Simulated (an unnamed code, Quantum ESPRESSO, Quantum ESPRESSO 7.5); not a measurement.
# 1T-SnCl2, 1 layer in a field-effect set-up

How rigid are the bands of 1T-SnCl2, 1 layer under field-effect doping?

Method: plane-wave DFT, LDA, GBRV ultrasoft pseudopotentials (geometry by the unnamed code with PAW datasets; geometry under PBE), in Quantum ESPRESSO 7.5.

**1. The starting structure**

The cell holds 3 atoms: 2 Cl and 1 Sn. Cell: a = 3.284 Å, b = 3.284 Å, c = 24.812 Å, α = 90.0°, β = 90.0°, γ = 120.0°. It derives from SnCl2. Vacuum lies along c.

This sheet is a model structure: its symmetry is held, and its stability is not tested here.

**2. Relaxation with the unnamed code**

The geometry comes first, from a plane-wave PAW code, so that the later runs on this slab share one structure.

input.yaml reads:

```yaml
crystal:
  lattice:
    - [3.284153, 0.0, 0.0]
    - [-1.6420765, 2.8441599279, 0.0]
    - [0.0, 0.0, 24.8119316783]
  atoms:
    - { symbol: Cl, position: [0.6666666667, 0.3333333333, 0.4433350915] }
    - { symbol: Sn, position: [0.0, 0.0, 0.5] }
    - { symbol: Cl, position: [0.3333333333, 0.6666666667, 0.5566649085] }
kpoints:
  mp_grid: { grid: [12, 12, 1] }
hamiltonian:
  xc: pbe
scf:
  occupations: { method: fermi_dirac, width: 0.05 }
  convergence: { dr2_threshold: 1.0e-08 }
efield:
  axis: 3
  dipole_correction: true
  ramp_position: 0.97
  ramp_width: 0.04
relax:
  f_tol: 0.01
  cell: { fix: [c, alpha, beta] }
output:
  write_potential: true
  write_density: true
  volumetric_format: npy
```

Command:

```console
$ dft run input.yaml --threads 4 --pin off --max-ram 8192MiB --backend cpu --events-out ev --progress --plain --runs-dir out
```

Numbers of over 12 decimals in the logs are rounded to 6 here.

The program printed:

```text
Warning: relax.cell: scf.convergence.dr2_threshold = 1e-8 eV is looser than the 3e-10 eV advised for a relaxation that steers and ends on the stress (1e-10 eV for each atom of the cell: 3). What an SCF threshold leaves in a stress goes as its square root, and in the free energy as the threshold itself, and one threshold admits the most on a small cell: [figures from the program's tests cut] Set scf.convergence.dr2_threshold to 3e-10 eV or tighter. The threshold is an SCF's pass mark: one that does not reach it within its budget of iterations ends unconverged, or closes short of it on a stop that the run arms, and scf.convergence.dr2_threshold's page says what that costs each kind of run
Engine: dft, aarch64-unknown-linux-gnu
Pseudopotentials: kind: paw
Pseudopotential: Cl, paw, valence charge 7, recommended cutoff 420 eV (normal), Cl.paw
Pseudopotential: Sn, paw, valence charge 14, recommended cutoff 420 eV (normal), Sn.paw
Functional definition: PBE
  parameter kappa = 0.804
  parameter beta = 0.066725
  exchange = pbe_x(kappa = kappa, mu = beta*pi^2/3)
  correlation = pbe_c(beta = beta)
Crystal: 3 atoms, lattice volume = 231.760 Å³
Basis set: ecut = 420 eV, 4619 PW (Γ), exchange–correlation on 48×48×360 points (8 copies of the dense FFT grid, shifted against one another)
Bands: 18, of which v1, the nominal top of the filled ones, is band 14 counted from 1 (13 counted from 0)
Symmetry: 6 space group operations
k-points: 19 of 144 (time reversal used)
Non-local potential: Cl, projectors of the file, l = 0: 2, l = 1: 2, l = 2: 2
Non-local potential: Sn, projectors of the file, l = 0: 2, l = 1: 2, l = 2: 2, l = 3: 2
PAW form: soft (Blöchl's): semilocal exchange-correlation on the pseudo side does not see the compensation charge
PAW one-centre angular grid: Cl, 110 points (default); XC on 64 Gauss nodes
PAW one-centre angular grid: Sn, 590 points (default); XC on 64 Gauss nodes
Initial density: superposition of atomic densities (neutral atoms: chi_scale 0, normalization atom), corrected by the library's trained network
Initial wavefunctions: pseudopotential atomic-orbital guess
Functional: x = pbe(κ = 0.804, μ = 0.219515), c = pbe(β = 0.066725)
SCF iter   1: F=—  HF=-8180.005500 eV  |F-HF|=—  |Δ(HF+E_count)|=         —  Δρ=4.59e-3  dr2=8.46e-2  ethr=1.77e-3  p=-0.000 e·Å  D=-8.12e-7 V/Å  ΔV_dip=0.00 eV  dr2_dipole=3.28e-10  V_vac-E_F(+/−)=2.47/2.47 eV  ⟨swp⟩=11.2  Hψ=2778  notcnv=0
efield: sawtooth ramp at fractional position 0.9700 (set: `efield.ramp_position`, or a place that a band, a saddle search or an elastic batch's reference lends), width 0.0400; the density the first Hamiltonian is built on has a dipole p = -0.000 e·Å; the dipole correction subtracts the counter field D = -8.12e-7 V/Å, which shifts the + side's vacuum level by +0.00 eV against the − side's; the planar-averaged density in the ramp window peaks in size at 4.0e-7 e/Å³
preconditioner: auto → none  [insulator: Δε(μ)=0.740 eV  Ē_g=17.434 eV  σ=0.050 eV  W_gap=1.00  n_scr=14 (ndim 8)  ℏωp=12.9 eV  f_vac=0.744  D(μ)=0.00/eV (n_scr^D=0)  ε∞_Penn≈1.5]
SCF iter   2: F=—  HF=-8179.992617 eV  |F-HF|=—  |Δ(HF+E_count)|=   1.29e-2  Δρ=3.02e-3  dr2=3.34e-2  ethr=3.02e-4  p=0.000 e·Å  D=1.05e-5 V/Å  ΔV_dip=-0.00 eV  dr2_dipole=1.46e-9  V_vac-E_F(+/−)=2.99/2.99 eV  ⟨swp⟩=4.3  Hψ=1014  notcnv=0
SCF iter   3: F=—  HF=-8179.985808 eV  |F-HF|=—  |Δ(HF+E_count)|=   6.81e-3  Δρ=1.70e-3  dr2=4.41e-3  ethr=1.19e-4  p=-0.000 e·Å  D=-6.13e-6 V/Å  ΔV_dip=0.00 eV  dr2_dipole=4.56e-9  V_vac-E_F(+/−)=2.75/2.75 eV  ⟨swp⟩=3.1  Hψ=562  notcnv=0
SCF iter   4: F=—  HF=-8179.985899 eV  |F-HF|=—  |Δ(HF+E_count)|=   9.04e-5  Δρ=4.43e-4  dr2=3.07e-4  ethr=1.58e-5  p=0.000 e·Å  D=5.56e-5 V/Å  ΔV_dip=-0.00 eV  dr2_dipole=2.02e-7  V_vac-E_F(+/−)=2.79/2.79 eV  ⟨swp⟩=2.3  Hψ=487  notcnv=0
SCF iter   5: F=—  HF=-8179.985906 eV  |F-HF|=—  |Δ(HF+E_count)|=   7.33e-6  Δρ=6.91e-5  dr2=2.87e-5  ethr=1.10e-6  p=-0.000 e·Å  D=-2.47e-4 V/Å  ΔV_dip=0.01 eV  dr2_dipole=3.73e-6  V_vac-E_F(+/−)=2.80/2.79 eV  ⟨swp⟩=2.7  Hψ=715  notcnv=0
SCF iter   6: F=—  HF=-8179.985925 eV  |F-HF|=—  |Δ(HF+E_count)|=   1.94e-5  Δρ=8.14e-5  dr2=1.46e-4  ethr=1.02e-7  p=0.001 e·Å  D=6.61e-4 V/Å  ΔV_dip=-0.02 eV  dr2_dipole=2.73e-5  V_vac-E_F(+/−)=2.79/2.81 eV  ⟨swp⟩=2.3  Hψ=614  notcnv=0
SCF iter   7: F=—  HF=-8179.985909 eV  |F-HF|=—  |Δ(HF+E_count)|=   1.63e-5  Δρ=1.27e-5  dr2=4.46e-7  ethr=1.02e-7  p=0.000 e·Å  D=3.04e-5 V/Å  ΔV_dip=-0.00 eV  dr2_dipole=5.45e-8  V_vac-E_F(+/−)=2.80/2.80 eV  ⟨swp⟩=2.6  Hψ=560  notcnv=0
SCF iter   8: F=—  HF=-8179.985862 eV  |F-HF|=—  |Δ(HF+E_count)|=   4.68e-5  Δρ=1.84e-6  dr2=1.19e-8  ethr=1.59e-9  p=0.000 e·Å  D=3.82e-6 V/Å  ΔV_dip=-0.00 eV  dr2_dipole=5.13e-10  V_vac-E_F(+/−)=2.80/2.80 eV  ⟨swp⟩=2.4  Hψ=557  notcnv=0
SCF iter   9: F=-8179.985862 eV  HF=-8179.985862 eV  |F-HF|=1.36e-10  |Δ(HF+E_count)|=   1.16e-9  Δρ=4.90e-7  dr2=5.57e-10  ethr=3.57e-11  p=-0.000 e·Å  D=-2.06e-6 V/Å  ΔV_dip=0.00 eV  dr2_dipole=2.33e-11  V_vac-E_F(+/−)=2.80/2.80 eV  ⟨swp⟩=10.2  Hψ=2496  notcnv=0
SCF 1 converged in 9 iterations: F = -8179.985862 eV  dr2 = 5.57e-10
  greatest PAW one-centre occupation: 0.995 electrons in one spin orbital (limit 2), on the Sn atom at site 1 (counted from 0), in its partial waves of l = 2
relax step   1: F+E_penalty+E_count = -8179.98586240 eV  Δ(F+E_penalty+E_count) = +0.000e0 eV  max|allowed force component| = 7.521e0 eV/Å  Δτ_max = 0.0000 Å  P = +16.519 GPa  Ω = 231.760 Å³  fix = [c, alpha, beta]  reactions: c +14.619 GPa  (9 SCF iters, accepted)
Crystal: 3 atoms, lattice volume = 241.590 Å³
Basis set: ecut = 420 eV, 4763 PW (Γ), exchange–correlation on 48×48×360 points (8 copies of the dense FFT grid, shifted against one another)
Initial density: handed on by an earlier stage of this run
Initial wavefunctions: those handed on with the density
iter 1 solved again at ethr=7.19e-4 eV; its pass at ethr=3.10e-3 eV (dr2=2.01e-1 eV) is discarded
SCF iter   1: F=—  HF=-8183.162586 eV  |F-HF|=—  |Δ(HF+E_count)|=         —  Δρ=5.49e-3  dr2=2.02e-1  ethr=7.19e-4  p=-0.000 e·Å  D=-2.03e-6 V/Å  ΔV_dip=0.00 eV  dr2_dipole=1.88e-10  V_vac-E_F(+/−)=3.53/3.53 eV  ⟨swp⟩=1.5  Hψ=2474  notcnv=0
[...]
relax step  10: F+E_penalty+E_count = -8186.01124170 eV  Δ(F+E_penalty+E_count) = -1.734e-5 eV  max|allowed force component| = 2.310e-4 eV/Å  Δτ_max = 0.0013 Å  P = -0.018 GPa  Ω = 360.232 Å³  energy of the carried Pulay correction = -1.349e-2 eV  fix = [c, alpha, beta]  reactions: c -0.058 GPa  (6 SCF iters, accepted)
relax step  11: F+E_penalty+E_count = -8186.09810351 eV  Δ(F+E_penalty+E_count) = -8.686e-2 eV  max|allowed force component| = 5.732e-4 eV/Å  Δτ_max = 0.0000 Å  P = +0.314 GPa  Ω = 360.232 Å³  fix = [c, alpha, beta]  reactions: c -0.001 GPa  stress off target by 4.71e-1 GPa on what of the cell is left free  SCF on the basis re-selected at this cell (its energy is not comparable with the rows above)  (7 SCF iters)
relax step  12: F+E_penalty+E_count = -8186.13492284 eV  Δ(F+E_penalty+E_count) = -3.682e-2 eV  max|allowed force component| = 5.123e-4 eV/Å  Δτ_max = 0.0594 Å  P = +0.159 GPa  Ω = 377.164 Å³  energy of the carried Pulay correction = -4.362e-4 eV  fix = [c, alpha, beta]  reactions: c +0.001 GPa  (8 SCF iters, accepted)
relax step  13: F+E_penalty+E_count = -8186.14855035 eV  Δ(F+E_penalty+E_count) = -1.363e-2 eV  max|allowed force component| = 4.538e-3 eV/Å  Δτ_max = 0.0633 Å  P = +0.004 GPa  Ω = 395.672 Å³  energy of the carried Pulay correction = -1.022e-3 eV  fix = [c, alpha, beta]  reactions: c -0.004 GPa  (8 SCF iters, accepted)
iter 1 solved again at ethr=1.00e-6 eV; its pass at ethr=3.10e-3 eV (dr2=2.81e-4 eV) is discarded
SCF iter   1: F=—  HF=-8186.149571 eV  |F-HF|=—  |Δ(HF+E_count)|=         —  Δρ=3.91e-5  dr2=8.40e-7  ethr=1.00e-6  p=0.000 e·Å  D=4.66e-6 V/Å  ΔV_dip=-0.00 eV  dr2_dipole=2.09e-11  V_vac-E_F(+/−)=5.54/5.54 eV  ⟨swp⟩=3.0  Hψ=3089  notcnv=0
efield: sawtooth ramp at fractional position 0.9700 (set: `efield.ramp_position`, or a place that a band, a saddle search or an elastic batch's reference lends), width 0.0400; the density the first Hamiltonian is built on has a dipole p = 0.000 e·Å; the dipole correction subtracts the counter field D = 4.66e-6 V/Å, which shifts the + side's vacuum level by -0.00 eV against the − side's; the planar-averaged density in the ramp window peaks in size at 2.1e-7 e/Å³
eigensolver tolerance schedule: the retry pair's looser diagonalisation over-reported the residual by 333.90 of it (diagonalisation noise at 0.12 of the residual, at the tolerance the schedule requests for it); recorded, not acted on — ethr = c·dr2/N_el stays at c = 1.0e-1
preconditioner: auto → Resta (q_TF=auto, 1.755 Å⁻¹)  ε∞=1.6  [insulator: Δε(μ)=2.384 eV  Ē_g=9.966 eV  σ=0.050 eV  W_gap=1.00  n_scr=30 (ndim 8)  ℏωp=7.9 eV  f_vac=0.748  D(μ)=0.00/eV (n_scr^D=0)  ε∞_Penn≈1.6  vacuum switching on, ρ_ref=7.2e-3 e/Å³]
SCF iter   2: F=—  HF=-8186.149496 eV  |F-HF|=—  |Δ(HF+E_count)|=   7.45e-5  Δρ=1.91e-5  dr2=1.98e-7  ethr=3.00e-9  p=0.000 e·Å  D=3.32e-6 V/Å  ΔV_dip=-0.00 eV  dr2_dipole=7.87e-11  V_vac-E_F(+/−)=5.54/5.54 eV  ⟨swp⟩=2.0  Hψ=608  notcnv=0
SCF iter   3: F=—  HF=-8186.149523 eV  |F-HF|=—  |Δ(HF+E_count)|=   2.72e-5  Δρ=3.92e-6  dr2=1.44e-8  ethr=7.06e-10  p=0.000 e·Å  D=8.62e-6 V/Å  ΔV_dip=-0.00 eV  dr2_dipole=7.29e-10  V_vac-E_F(+/−)=5.54/5.54 eV  ⟨swp⟩=2.0  Hψ=475  notcnv=0
SCF iter   4: F=—  HF=-8186.149526 eV  |F-HF|=—  |Δ(HF+E_count)|=   2.54e-6  Δρ=1.16e-6  dr2=2.17e-8  ethr=3.57e-11  p=-0.000 e·Å  D=-3.08e-6 V/Å  ΔV_dip=0.00 eV  dr2_dipole=3.00e-9  V_vac-E_F(+/−)=5.54/5.54 eV  ⟨swp⟩=12.9  Hψ=2547  notcnv=0
SCF iter   5: F=-8186.149526 eV  HF=-8186.149526 eV  |F-HF|=7.42e-9  |Δ(HF+E_count)|=   1.42e-8  Δρ=3.42e-7  dr2=9.79e-10  ethr=3.57e-11  p=0.000 e·Å  D=6.24e-6 V/Å  ΔV_dip=-0.00 eV  dr2_dipole=1.07e-10  V_vac-E_F(+/−)=5.54/5.54 eV  ⟨swp⟩=6.5  Hψ=2089  notcnv=0
SCF 14 converged in 5 iterations: F = -8186.149526 eV  dr2 = 9.79e-10
relax step  14: F+E_penalty+E_count = -8186.14952584 eV  Δ(F+E_penalty+E_count) = -9.755e-4 eV  max|allowed force component| = 5.097e-3 eV/Å  Δτ_max = 0.0000 Å  P = +0.003 GPa  Ω = 395.672 Å³  fix = [c, alpha, beta]  reactions: c -0.006 GPa  stress off target by 6.94e-3 GPa on what of the cell is left free  SCF on the basis re-selected at this cell (its energy is not comparable with the rows above)  (5 SCF iters)
basis re-selected at this cell: Δ(F+E_penalty+E_count) = -9.755e-4 eV, ΔP = -0.001 GPa vs the last step (what re-selecting the basis moved, of the pressure what is left beyond the Pulay correction that the steps carried, after the strain that the cell walked since its last selection, with what the two solves' SCF thresholds leave and, on support functions, any second-order correction that the steps lacked; it is no m [...]
WARN: The output density's exchange-correlation potential varies sharply where the density is thin. Do not read a vacuum level from v_tot or v_xc, or from such a field of the output density. On a cell that repeats whose density bears no net charge and no dipole along the vacuum's axis use v_es (v_loc + v_h of the components); under efield.dipole_correction with no amplitude use v_es + v_field, which holds any externa [...]
SCF converged after 5 iterations
Free energy (F): -8186.149526 eV
Harris-Foulkes:  -8186.149526 eV  (|F-HF|=7.42e-9)
Internal energy: -8186.149526 eV  (E = F + TS)
E sigma→0 (E₀):  -8186.149526 eV
Fermi energy:    -3.250553 eV
Dipole field:    D = -0.000004 V/Å  (p = -0.000008 e·Å, saw-weighted, corrected)
Work function:   Φ+ = 5.5427 eV   Φ− = 5.5426 eV
Levels:          The Fermi level and band energies are counted from a zero that moves with the ramp; work functions are not
--- Per-component energies (eV) ---
  E_band       = -422.897925
  E_kinetic    = 504.387157
  E_local      = -14442.560616  (includes V_loc(G=0)·N_el)
  E_nonlocal   = 23.553242
  E_hartree    = 7085.039034
  E_xc         = -597.135892
  E_vxc        = -339.599798  (∫ρ·V_xc dr)
  E_paw        = -5448.547563  (= ΣΔE_a)
  E_vpaw       = -338.755826  (= ΣTr[D̂ρ^β])
  E_aug_tail   = 0.000182  (compensation charges beyond the density's cutoff)
  E_efield     = 0.000000  (sawtooth field / dipole correction)
  E_vefield    = 0.000025  (∫n·V_field dr)
  E_ewald      = 4689.114930
  E_smearing   = -0.000000  (= −TS)
  E_closure    = 0.000000  (closes the sum)
  Σ components = -8186.149526   (vs F -8186.149526, Δ=0.00e0)
--- Forces (eV/Å), atoms counted from 1 ---
  atom   1  Cl     0.00000000     0.00000000     0.00509625
  atom   2  Sn     0.00000000     0.00000000    -0.00014928
  atom   3  Cl     0.00000000    -0.00000000    -0.00494799
  max |Σ_I F_I| component: 1.02e-6 eV/Å
--- Stress (GPa, compression-positive) ---
        0.006940       0.000000      -0.000000
        0.000000       0.006940       0.000000
       -0.000000       0.000000      -0.006080
  P = ⅓ Tr σ = 0.0026 GPa (0.026 kbar)
--- Band table (eV; the first three rows and the last of 19) ---
  k-point 0: bands = [... 10 lower, -6.4228, -6.4228, -6.1626, -5.2699, -2.1102, -0.4250, -0.4250, 1.7780]
  k-point 1: bands = [... 10 lower, -6.4573, -6.3577, -6.1566, -5.1451, -1.9490, -0.5137, -0.3621, 1.8920]
  k-point 2: bands = [... 10 lower, -6.5969, -6.3077, -6.1541, -4.9271, -1.5938, -0.6009, -0.1988, 2.1384]
  k-point 18: bands = [... 10 lower, -7.2960, -6.2376, -6.2376, -4.4943, -0.0514, -0.0514, 0.1201, 3.5061]
--- Relaxed structure (12 steps of the walk, 12 accepted, 2 SCFs on fresh bases) ---
  F+E_penalty+E_count = -8186.14952584 eV   max|allowed force component| = 5.097e-3 eV/Å   (the final SCF, on the basis selected at the relaxed cell)
  cell:  # Å, volume = 395.6718 Å³
    - [4.291133, 0, 0]
    - [-2.145566, 3.716230, 0]
    - [0, 0, 24.8119316783]
  atoms:
    - { symbol: Cl, position: [0.666667, 0.333333, 0.439856] }
    - { symbol: Sn, position: [0, 0, 0.500001] }
    - { symbol: Cl, position: [0.333333, 0.666667, 0.560143] }
```

Wall time 33 s (4 threads of Arm Neoverse V1, shared host); peak memory 0.66 GiB; 2 min of CPU time.

The steps of the relaxation:

```
step  energy less that of the first step (eV)  largest force component (eV/Å)  pressure (GPa)  volume (Å³)
   1                                   0.0000                          7.5206           16.52       231.76
   2                                  -3.1339                          4.3519            9.66       241.59
   3                                  -4.6800                          1.7274            4.90       249.99
   4                                  -5.3887                          0.5417            2.34       274.43
   5                                  -5.7279                          0.0833            1.16       299.53
   6                                  -5.9253                          0.0965            0.48       325.50
   7                                  -6.0177                          0.1234           -0.03       352.86
   8                                  -6.0240                          0.0719           -0.12       361.08
   9                                  -6.0254                          0.0119            0.00       359.84
  10                                  -6.0254                          0.0002           -0.02       360.23
 11*                                  -6.1122                          0.0006            0.31       360.23
  12                                  -6.1491                          0.0005            0.16       377.16
  13                                  -6.1627                          0.0045            0.00       395.67
 14*                                  -6.1637                          0.0051            0.00       395.67
```

Relaxation steps marked * repeat the geometry before them on a plane-wave basis chosen anew for their cell, so energy and pressure can jump there.

Forces are held to the 6 operations that the run works with; a distortion that breaks them can't arise in this run.

| cell as run | before | after | change |
| --- | --- | --- | --- |
| a (Å) | 3.284 | 4.291 | +30.7 % |
| b (Å) | 3.284 | 4.291 | +30.7 % |

The atoms that moved most (Å, along periodic axes as changes of fractional coordinates times the final cell, across vacuum about the mean position):

| atom | dx | dy | dz | length |
| --- | --- | --- | --- | --- |
| Cl1 | 0.000 | 0.000 | -0.086 | 0.086 |
| Cl3 | 0.000 | 0.000 | 0.086 | 0.086 |

Final coordinates:

```xyz
3
Lattice="4.2911 0.0000 0.0000 -2.1456 3.7162 0.0000 0.0000 0.0000 24.8119" Properties=species:S:1:pos:R:3
Cl    2.1456    1.2387   10.9137
Sn    0.0000    0.0000   12.4060
Cl    0.0000    2.4775   13.8982
```

Read from the output:

| Quantity | Value |
| --- | --- |
| free energy | -8186.1495 eV |
| Fermi energy | -3.251 eV |
| gap by band count | 2.384 eV |
| symmetry operations | 6 |
| dipole along the normal | -7.95e-6 e·Å |
| vacuum level at the upper face over a Fermi level inside the gap | 5.543 eV |
| vacuum level at the lower face over a Fermi level inside the gap | 5.543 eV |

(Part 1 of 7 ends here.)

[Logs are printed without paths, hosts, clocks, repeated set-up lines and the standing remarks that a program may print on its own settings, such as how far it seeks lower states.]

[Hosts, paths, dates, database ids (printed as entryN), source tags and the programs' standing remarks are cut or masked in the printed files.]

[Maps of the electrostatic potential energy from the unnamed code leave out the sawtooth potential of an applied field or a dipole correction, so their vacuum need not be flat; planar profiles and work functions include it.]
